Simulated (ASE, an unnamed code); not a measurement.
## Localised basis functions on BeSe(110)/BP(110) interface (50 atoms)

Aim: test how closely localised support functions follow the reference on BeSe(110)/BP(110) interface (50 atoms), and at what cost. A setting counts as converged where the r.m.s. difference of forces stays under 1 % of the r.m.s. force.

Main program and level: unnamed code; Kohn-Sham DFT, PBE, PAW (set soft_2, large core), plane waves.

## Step 1: Starting point

The cell holds 50 atoms: 9 Be, 9 Se, 16 B and 16 P. Its edges and angles: a = 6.294 Å, b = 8.901 Å, c = 13.071 Å, α = 90.0°, β = 90.0°, γ = 90.0°. It derives from BeSe and BP. Zinc-blende BeSe(110), 3 repeat layers, 3 surface cells, strained +0.00 and -0.00 %; zinc-blende BP(110), 4 layers, 4 cells, -1.93 and -1.93 %; outer planes 2.26 Å apart and 2.29 Å at the second interface of the periodic stack; not relaxed, displaced by a Gaussian of 0.02 Å. Regions: BeSe, 18 atoms (9 Be and 9 Se); BP, 32 atoms (16 B and 16 P).

What the set-up can't give: The host structure and its lattice constant were typed by rule, without a check against the phase diagram.

## Step 2: Plane-wave single point

The first run uses the default basis; a harder plane-wave run follows as the reference for the support functions.

input.yaml

```yaml
crystal:
  lattice:
    - [6.294, 0.0, 0.0]
    - [0.0, 8.901, 0.0]
    - [0.0, 0.0, 13.07122]
  atoms:
    - { symbol: Be, position: [0.67028, 0.66796, 0.00184] }
    - { symbol: Se, position: [0.33475, 0.58081, 0.99969] }
    - { symbol: Be, position: [0.16844, 0.66695, 0.1394] }
    - { symbol: Se, position: [0.83716, 0.58271, 0.13816] }
    - { symbol: Be, position: [0.66724, 0.66752, 0.2778] }
    - { symbol: Se, position: [0.33525, 0.582, 0.27713] }
    - { symbol: Be, position: [0.33883, 0.33266, 0.00145] }
    - { symbol: Se, position: [0.00427, 0.24796, 0.00212] }
    - { symbol: Be, position: [0.835, 0.33454, 0.13829] }
    - { symbol: Se, position: [0.49991, 0.24464, 0.13704] }
    - { symbol: Be, position: [0.32895, 0.33393, 0.27602] }
    - { symbol: Se, position: [0.99816, 0.24753, 0.27685] }
    - { symbol: Be, position: [0.00329, 0.99765, 0.99929] }
    - { symbol: Se, position: [0.67189, 0.91798, 0.99998] }
    - { symbol: Be, position: [0.49644, 0.99769, 0.13821] }
    - { symbol: Se, position: [0.16613, 0.91113, 0.13775] }
    - { symbol: Be, position: [0.99779, 0.99714, 0.27835] }
    - { symbol: Se, position: [0.66437, 0.91488, 0.27797] }
    - { symbol: B, position: [0.97405, 0.69265, 0.45112] }
    - { symbol: P, position: [0.72038, 0.06678, 0.44956] }
    - { symbol: B, position: [0.71829, 0.94493, 0.57297] }
    - { symbol: P, position: [0.97096, 0.81867, 0.57448] }
    - { symbol: B, position: [0.9657, 0.69091, 0.69898] }
    - { symbol: P, position: [0.72118, 0.06688, 0.69843] }
    - { symbol: B, position: [0.72175, 0.94316, 0.82154] }
    - { symbol: P, position: [0.96737, 0.81693, 0.82569] }
    - { symbol: B, position: [0.47176, 0.69334, 0.44865] }
    - { symbol: P, position: [0.2226, 0.0708, 0.45262] }
    - { symbol: B, position: [0.2193, 0.94222, 0.57565] }
    - { symbol: P, position: [0.46421, 0.81899, 0.57508] }
    - { symbol: B, position: [0.47217, 0.69178, 0.70193] }
    - { symbol: P, position: [0.21274, 0.07179, 0.69812] }
    - { symbol: B, position: [0.22467, 0.94296, 0.8256] }
    - { symbol: P, position: [0.4715, 0.81978, 0.82636] }
    - { symbol: B, position: [0.96822, 0.19649, 0.44869] }
    - { symbol: P, position: [0.72027, 0.56706, 0.4511] }
    - { symbol: B, position: [0.71872, 0.44729, 0.57179] }
    - { symbol: P, position: [0.96825, 0.31975, 0.57627] }
    - { symbol: B, position: [0.97322, 0.19349, 0.69897] }
    - { symbol: P, position: [0.71612, 0.56622, 0.70173] }
    - { symbol: B, position: [0.71172, 0.44424, 0.82544] }
    - { symbol: P, position: [0.96027, 0.32087, 0.82353] }
    - { symbol: B, position: [0.47206, 0.1924, 0.44867] }
    - { symbol: P, position: [0.22101, 0.57138, 0.4536] }
    - { symbol: B, position: [0.21109, 0.44014, 0.57532] }
    - { symbol: P, position: [0.46314, 0.31604, 0.57423] }
    - { symbol: B, position: [0.47085, 0.1941, 0.69795] }
    - { symbol: P, position: [0.21317, 0.57196, 0.70126] }
    - { symbol: B, position: [0.21728, 0.44485, 0.82687] }
    - { symbol: P, position: [0.46591, 0.32361, 0.82445] }
kpoints:
  mp_grid: { grid: [2, 2, 1] }
hamiltonian:
  xc: pbe
  pseudopotentials: { kind: paw, core: large }
scf:
  occupations: { method: gaussian, width: 0.05 }
output:
  forces: true
  stress: true
  populations: true
  dos:
    method: { smearing: { sigma: 0.15 } }
    de: 0.1
    projected:
      site_lists:
        B: [B]
        Be: [Be]
        P: [P]
        Se: [Se]
        BeSe: [0, 1, 2, 3, 4, 5, 6, 7, 8, 9, 10, 11, 12, 13, 14, 15, 16, 17]
        BP: [18, 19, 20, 21, 22, 23, 24, 25, 26, 27, 28, 29, 30, 31, 32, 33, 34, 35, 36, 37, 38, 39, 40, 41, 42, 43, 44, 45, 46, 47, 48, 49]
  eigenvalues: true
  write_density: true
  write_potential: true
  volumetric_format: npy
```

Command:

```sh
dft run input.yaml --threads 4 --pin off --max-ram 8192MiB --backend cpu --events-out ev --progress --plain --runs-dir out
```

Numbers of over 12 decimals in the logs are rounded to 6 here.

The log of the run:

```text
Engine: dft, aarch64-unknown-linux-gnu
Pseudopotentials: kind: paw
Pseudopotential: Be, paw, valence charge 2, recommended cutoff 420 eV (normal), Be.paw
Pseudopotential: Se, paw, valence charge 6, recommended cutoff 420 eV (normal), Se.paw#standard-large-core
Pseudopotential: B, paw, valence charge 3, recommended cutoff 420 eV (normal), B.paw
Pseudopotential: P, paw, valence charge 5, recommended cutoff 420 eV (normal), P.paw
[... 5 lines on functional and potentials left out ...]
Crystal: 50 atoms, lattice volume = 732.288 Å³
Basis set: ecut = 420 eV, 14339 PW (Γ), exchange–correlation on 90×120×180 points (8 copies of the dense FFT grid, shifted against one another)
Bands: 150, of which v1, the nominal top of the filled ones, is band 100 counted from 1 (99 counted from 0)
Symmetry: 1 space group operations
Space group: P1 (ITA 1), of the structure as read, at distance tolerance 9.0e-5 Å
k-points: 4
[... 9 lines on functional and potentials left out ...]
Initial density: superposition of atomic densities (chi_scale 0.1, normalization cell, long waves kept (reshape's long-wave potential 0.85 eV rms))
Initial wavefunctions: pseudopotential atomic-orbital guess
Functional: x = pbe(κ = 0.804, μ = 0.219515), c = pbe(β = 0.066725)
SCF iter   1: F=—  HF=-38653.756785 eV  |F-HF|=—  |Δ(HF+E_count)|=         —  Δρ=7.60e-2  dr2=1.76e2  ethr=3.10e-3  ⟨swp⟩=8.0  Hψ=3346  notcnv=0  defer=124
preconditioner: auto → Kerker (q_TF=auto, 2.198 Å⁻¹)  [metal: Δε(μ)=0.008 eV  Ē_g=10.074 eV  σ=0.050 eV  W_gap=0.09  n_scr=130 (ndim 8)  ℏωp=19.4 eV  f_vac=0.000  D(μ)=11.47/eV (n_scr^D=56)]
SCF iter   2: F=—  HF=-38636.523699 eV  |F-HF|=—  |Δ(HF+E_count)|=    1.72e1  Δρ=3.82e-2  dr2=6.33e1  ethr=3.10e-3  ⟨swp⟩=3.0  Hψ=1150  notcnv=0  defer=169
preconditioner: auto → Resta (q_TF=auto, 2.198 Å⁻¹)  ε∞=4.7  [insulator: Δε(μ)=0.126 eV  Ē_g=10.127 eV  σ=0.050 eV  W_gap=0.92  n_scr=130 (ndim 8)  ℏωp=19.4 eV  f_vac=0.000  D(μ)=2.43/eV (n_scr^D=4)  ε∞_Penn≈4.7]
SCF iter   3: F=—  HF=-38628.184119 eV  |F-HF|=—  |Δ(HF+E_count)|=    8.34e0  Δρ=1.23e-2  dr2=3.99e0  ethr=3.10e-3  ⟨swp⟩=4.5  Hψ=1284  notcnv=0  defer=167
SCF iter   4: F=—  HF=-38627.701600 eV  |F-HF|=—  |Δ(HF+E_count)|=   4.83e-1  Δρ=6.31e-3  dr2=1.57e0  ethr=1.99e-3  ⟨swp⟩=3.2  Hψ=837  notcnv=0  defer=168
SCF iter   5: F=—  HF=-38627.608369 eV  |F-HF|=—  |Δ(HF+E_count)|=   9.32e-2  Δρ=2.56e-3  dr2=1.88e-1  ethr=7.83e-4  ⟨swp⟩=2.2  Hψ=625  notcnv=0  defer=168
SCF iter   6: F=—  HF=-38627.614559 eV  |F-HF|=—  |Δ(HF+E_count)|=   6.19e-3  Δρ=1.18e-3  dr2=2.34e-2  ethr=9.42e-5  ⟨swp⟩=2.5  Hψ=742  notcnv=0  defer=168
SCF iter   7: F=—  HF=-38627.614761 eV  |F-HF|=—  |Δ(HF+E_count)|=   2.03e-4  Δρ=3.54e-4  dr2=1.51e-3  ethr=1.17e-5  ⟨swp⟩=2.5  Hψ=747  notcnv=0  defer=168
SCF iter   8: F=—  HF=-38627.615512 eV  |F-HF|=—  |Δ(HF+E_count)|=   7.50e-4  Δρ=1.25e-4  dr2=3.48e-4  ethr=7.53e-7  ⟨swp⟩=2.8  Hψ=876  notcnv=0  defer=168
SCF iter   9: F=—  HF=-38627.615582 eV  |F-HF|=—  |Δ(HF+E_count)|=   7.04e-5  Δρ=4.21e-5  dr2=3.33e-5  ethr=1.74e-7  ⟨swp⟩=2.8  Hψ=687  notcnv=0  defer=168
SCF iter  10: F=—  HF=-38627.615866 eV  |F-HF|=—  |Δ(HF+E_count)|=   2.84e-4  Δρ=1.40e-5  dr2=4.00e-6  ethr=1.67e-8  ⟨swp⟩=2.0  Hψ=919  notcnv=0  defer=168
SCF iter  11: F=—  HF=-38627.615868 eV  |F-HF|=—  |Δ(HF+E_count)|=   1.50e-6  Δρ=4.21e-6  dr2=3.27e-7  ethr=2.00e-9  ⟨swp⟩=2.2  Hψ=705  notcnv=0  defer=168
SCF iter  12: F=-38627.615868 eV  HF=-38627.615868 eV  |F-HF|=2.04e-9  |Δ(HF+E_count)|=   2.15e-7  Δρ=1.32e-6  dr2=3.01e-8  ethr=5.00e-11  ⟨swp⟩=29.5  Hψ=8105  notcnv=0
SCF 1 converged in 12 iterations: F = -38627.615868 eV  dr2 = 3.01e-8
  greatest PAW one-centre occupation: 0.862 electrons in one spin orbital (limit 2), on the Se atom at site 17 (counted from 0), in its partial waves of l = 0
SCF converged after 12 iterations
Free energy (F): -38627.615868 eV
Harris-Foulkes:  -38627.615868 eV  (|F-HF|=2.04e-9)
Internal energy: -38627.597122 eV  (E = F + TS)
E sigma→0 (E₀):  -38627.606495 eV
Entropy (-TS):   -0.018745 eV (-0.375 meV/atom)
Fermi energy:    7.307139 eV
--- Per-component energies (eV) ---
  E_band       = 158.865341
  E_kinetic    = 3009.624687
  E_local      = -4370.673783  (includes V_loc(G=0)·N_el)
  E_nonlocal   = 1244.335970
  E_hartree    = 1518.612289
  E_xc         = -3396.594160
  E_vxc        = -2512.867928  (∫ρ·V_xc dr)
  E_paw        = -30739.529990  (= ΣΔE_a)
  E_vpaw       = -248.778760  (= ΣTr[D̂ρ^β])
  E_aug_tail   = 0.000011  (compensation charges beyond the density's cutoff)
  E_ewald      = -5893.372147
  E_smearing   = -0.018745  (= −TS)
  E_closure    = 0.000000  (closes the sum)
  Σ components = -38627.615868   (vs F -38627.615868, Δ=0.00e0)
--- Forces (eV/Å), atoms counted from 1 ---
  atom   1  Be    -0.29902060    -0.29434883    -0.88072166
  atom   2  Se    -0.24624615    -0.50939034    -0.35676913
  atom   3  Be    -0.31123720    -0.12719953    -0.31005857
  atom   4  Se     0.03169760    -0.16855952     0.13942859
  atom   5  Be    -0.03541617    -0.53657516     0.52741241
  atom   6  Se     0.16307020    -0.22340370    -1.54540639
  atom   7  Be     0.35783406    -0.11879364    -0.50904586
  atom   8  Se     0.40510190    -0.79255469    -0.24806733
  atom   9  Be    -0.85947344     0.30122219     0.16322283
  atom  10  Se     0.25870011     0.15213921     0.26781688
  atom  11  Be     0.58718804    -0.65732056     0.61174224
  atom  12  Se     0.39225279     0.23512428     0.81729801
  atom  13  Be     0.41225302    -0.24519091    -0.24113581
  atom  14  Se     0.68364206     0.81308733     0.44322024
[...]
atom  49  B     -0.12179335    -0.18256052    -1.32026655
  atom  50  P     -0.16991572    -0.52404374     1.58879046
  max |Σ_I F_I| component: 1.12e-4 eV/Å
--- Stress (GPa, compression-positive) ---
        5.906067      -0.899590       0.168170
       -0.899589       3.388569      -0.479417
        0.168170      -0.479417      -5.694830
  P = ⅓ Tr σ = 1.1999 GPa (11.999 kbar)
--- Band table (eV) ---
  k-point 0: bands = ["-8.2150", "-7.6752", "-7.6458", "-7.2599", [... 134 levels ...], "12.0204", "12.1866", "12.3559", "12.3963", "12.4174", "12.5090", "12.5341", "12.5751", "12.6391", "12.6998", "12.7406", "12.8016"]
[...]
--- Löwdin populations: 50 sites ---
  site symbol       q [e]
     0     Be      0.6165
     1     Se      6.7623
     2     Be      0.5995
[...]
49      P      4.7263
  spilling = 0.023608 (of n_electrons = 200.000000)
```

It took 28 s on 4 threads of Arm Neoverse V1, shared host; peak memory 2.4 GiB; 1.7 min of CPU time.

The program notes that potentials were chosen by core size.

Numbers from this run:

* free energy: -38627.6159 eV
* free energy per atom: -772.5523 eV/atom
* SCF cycles: 12
* pressure: 1.2 GPa
* r.m.s. force component: 0.6844 eV/Å
* longest force: 2.451 eV/Å
* Fermi energy: 7.307 eV
* levels partly filled by over 2 per cent: 4
* spilling of the projection: 0.02361

The r.m.s. force component of 0.68 eV/Å and the pressure of 1.2 GPa set the scale for the differences below.

## Step 3: Plane waves at 750 eV (750 eV)

A harder cutoff gives the support functions a reference with less basis error.

input.yaml, the sections that differ from step 2:

```yaml
output:
  forces: true
  eigenvalues: true
basis:
  ecutwfc: "750 eV"
# crystal, kpoints, hamiltonian, scf: as in step 2
```

The log of the run:

```text
[...]
Crystal: 50 atoms, lattice volume = 732.288 Å³
Basis set: ecut = 750 eV, 34085 PW (Γ), exchange–correlation on 120×160×240 points (8 copies of the dense FFT grid, shifted against one another)
Bands: 150, of which v1, the nominal top of the filled ones, is band 100 counted from 1 (99 counted from 0)
Symmetry: 1 space group operations
[...]
k-points: 4
[...]
SCF iter   1: F=—  HF=-38653.806766 eV  |F-HF|=—  |Δ(HF+E_count)|=         —  Δρ=7.60e-2  dr2=1.76e2  ethr=3.10e-3  ⟨swp⟩=8.2  Hψ=3409  notcnv=0  defer=116
[...]
SCF iter   6: F=—  HF=-38627.656640 eV  |F-HF|=—  |Δ(HF+E_count)|=   8.14e-3  Δρ=1.19e-3  dr2=2.37e-2  ethr=9.28e-5  ⟨swp⟩=2.2  Hψ=753  notcnv=0  defer=168
SCF iter   7: F=—  HF=-38627.656678 eV  |F-HF|=—  |Δ(HF+E_count)|=   3.74e-5  Δρ=3.56e-4  dr2=1.51e-3  ethr=1.19e-5  ⟨swp⟩=2.5  Hψ=717  notcnv=0  defer=32
automatic band count: iteration 7 solves 116 bands in place of 150: the levels show a gap, and the empty bands left out lie too high to hold charge; the band table lists the bands solved (type scf.n_extra_bands for more)
SCF iter   8: F=—  HF=-38627.657536 eV  |F-HF|=—  |Δ(HF+E_count)|=   8.58e-4  Δρ=1.33e-4  dr2=4.22e-4  ethr=7.57e-7  ⟨swp⟩=7.0  Hψ=2378  notcnv=0  defer=168
[...]
SCF iter  12: F=-38627.657503 eV  HF=-38627.657503 eV  |F-HF|=5.49e-9  |Δ(HF+E_count)|=   2.58e-7  Δρ=1.40e-6  dr2=3.06e-8  ethr=5.00e-11  ⟨swp⟩=18.8  Hψ=4963  notcnv=0
SCF 1 converged in 12 iterations: F = -38627.657503 eV  dr2 = 3.06e-8
[...]
SCF converged after 12 iterations
Free energy (F): -38627.657503 eV
[...]
Internal energy: -38627.638759 eV  (E = F + TS)
E sigma→0 (E₀):  -38627.648131 eV
Entropy (-TS):   -0.018744 eV (-0.375 meV/atom)
Fermi energy:    7.307016 eV
[...]
Σ components = -38627.657503   (vs F -38627.657503, Δ=0.00e0)
--- Forces (eV/Å), atoms counted from 1 ---
  atom   1  Be    -0.29896213    -0.29437343    -0.88075060
  atom   2  Se    -0.24629484    -0.50952202    -0.35680200
  atom   3  Be    -0.31128798    -0.12715269    -0.31002976
  atom   4  Se     0.03171050    -0.16855864     0.13943397
[...]
atom  50  P     -0.16996181    -0.52400767     1.58818963
  max |Σ_I F_I| component: 4.24e-5 eV/Å
--- Band table (eV) ---
[...]
```

The job ended after 42 s (4 threads; peak memory 5.3 GiB).

Forces differ from the reference by 0.19 meV/Å r.m.s., 0.028 % of their size, well within a tolerance of 1 %; the energy by -0.83 meV/atom. It took 42 s and 12 cycles; the reference's time can't be set against it, since the two runs asked for unlike analyses.

## Step 4: Support functions medium

The cell is solved in localised support functions. The level medium gives here a grid of 30×48×60 points and a radius of 3.70 Å. Besides, the program derives a nominal cutoff of 420 eV for this run, against the reference's 750.

This step: Kohn-Sham DFT, PBE, PAW (set soft_2, large core), localised support functions (medium) (unnamed code).

input.yaml, the sections that differ from step 3:

```yaml
scf:
  occupations: { method: gaussian, width: 0.05 }
  eigensolver: { kind: { support_functions: { accuracy: medium } } }
  max_iter: 150
output:
  forces: true
# crystal, kpoints, hamiltonian: as in step 3
# basis: removed
```

The log of the run:

```text
Warning: scf.eigensolver.kind.support_functions: disabling space-group detection — the functions' gradient is summed over unrotated k-points, so no spatial operation reduces the k-mesh or symmetrises the density; time reversal is kept, so that k and −k are solved as one point where they differ and the mesh holds both, and exact exchange and, on two spinor components, a DFT+U term hold to it where the run has them: [...]
settings of this run that can trade accuracy for cost: scf.eigensolver.kind.support_functions [...]
[...]
Crystal: 50 atoms, lattice volume = 732.288 Å³
Basis set: ecut = 420 eV, 14339 PW (Γ), exchange–correlation on 90×128×180 points (8 copies of the dense FFT grid, shifted against one another)
Bands: 120, of which v1, the nominal top of the filled ones, is band 100 counted from 1 (99 counted from 0)
Symmetry: 1 space group operations
k-points: 4
[...]
Eigensolver: Support functions (medium, 30×48×60 points, laid for a spacing of at most 0.228497 Å, radius 3.704981 Å, up to 3.720588 Å in less dense regions, 4 species' potentials softened for the grid, 4 wholly corrected for its errors in the mean over positions, 4 with the egg-box correction, energy correction by stochastic trace)
[...]
SCF iter   1: F=—  HF=-38620.659198 eV  |F-HF|=—  |Δ(HF+E_count)|=         —  Δρ=6.71e-2  dr2=1.41e2  ethr=1.00e-1
[...]
SCF iter  13: F=—  HF=-38627.637438 eV  |F-HF|=—  |Δ(HF+E_count)|=   1.15e-3  Δρ=9.24e-6  dr2=1.35e-6  ethr=4.65e-9  κ⁻¹=1.1e-5(r=7)
SCF iter  14: F=-38627.637438 eV  HF=-38627.637438 eV  |F-HF|=3.81e-8  |Δ(HF+E_count)|=   5.30e-7  Δρ=3.72e-6  dr2=2.57e-7  ethr=6.77e-10
SCF 1 converged in 14 iterations: F = -38627.658829 eV  dr2 = 2.57e-7
[...]
SCF converged after 14 iterations
Stability not checked: this state was not tested for a lower state beside it, because the mixer in use, unlike msr1, does not test its closes by its own steps (another_mixer; see scf.mixing.algorithm and scf.lower_state_search)
Free energy (F): -38627.658829 eV
[...]
Internal energy: -38627.640231 eV  (E = F + TS)
E sigma→0 (E₀):  -38627.649530 eV
Entropy (-TS):   -0.018598 eV (-0.372 meV/atom)
Fermi energy:    7.307752 eV
[...]
Σ components = -38627.658829   (vs F -38627.658829, Δ=0.00e0)
--- Forces (eV/Å), atoms counted from 1 ---
  atom   1  Be    -0.29877064    -0.29419802    -0.88101348
  atom   2  Se    -0.24686320    -0.51078717    -0.35568562
  atom   3  Be    -0.31135931    -0.12762223    -0.31002855
  atom   4  Se     0.03240491    -0.16761171     0.13960554
[...]
atom  50  P     -0.17049809    -0.52347521     1.58833469
  max |Σ_I F_I| component: 3.86e-3 eV/Å
--- Band table (eV) ---
[...]
guard bands above this table: 17 of the run's 120 bands (output.publish_guard_bands: true publishes all)
[...]
```

The job ended after 45 s (4 threads; peak memory 1.6 GiB).

The program notes that the band table was not solved further than the SCF left it and it switched symmetry off.

Keys that differ from the reference: basis.ecutwfc removed, support_functions.accuracy = "medium" and scf.max_iter = 150.

Forces differ from the reference by 0.49 meV/Å r.m.s., 0.071 % of their size, well within a tolerance of 1 %. It took 1.1 times the reference's time (shared host, so rough).

(Continued in part 2 of 3.)

[Logs are printed without paths, hosts, clocks, repeated set-up lines and the standing remarks that a program may print on its own settings, such as how far it seeks lower states.]

[Hosts, paths, dates, database ids (printed as entryN), source tags and the programs' standing remarks are cut or masked in the printed files.]
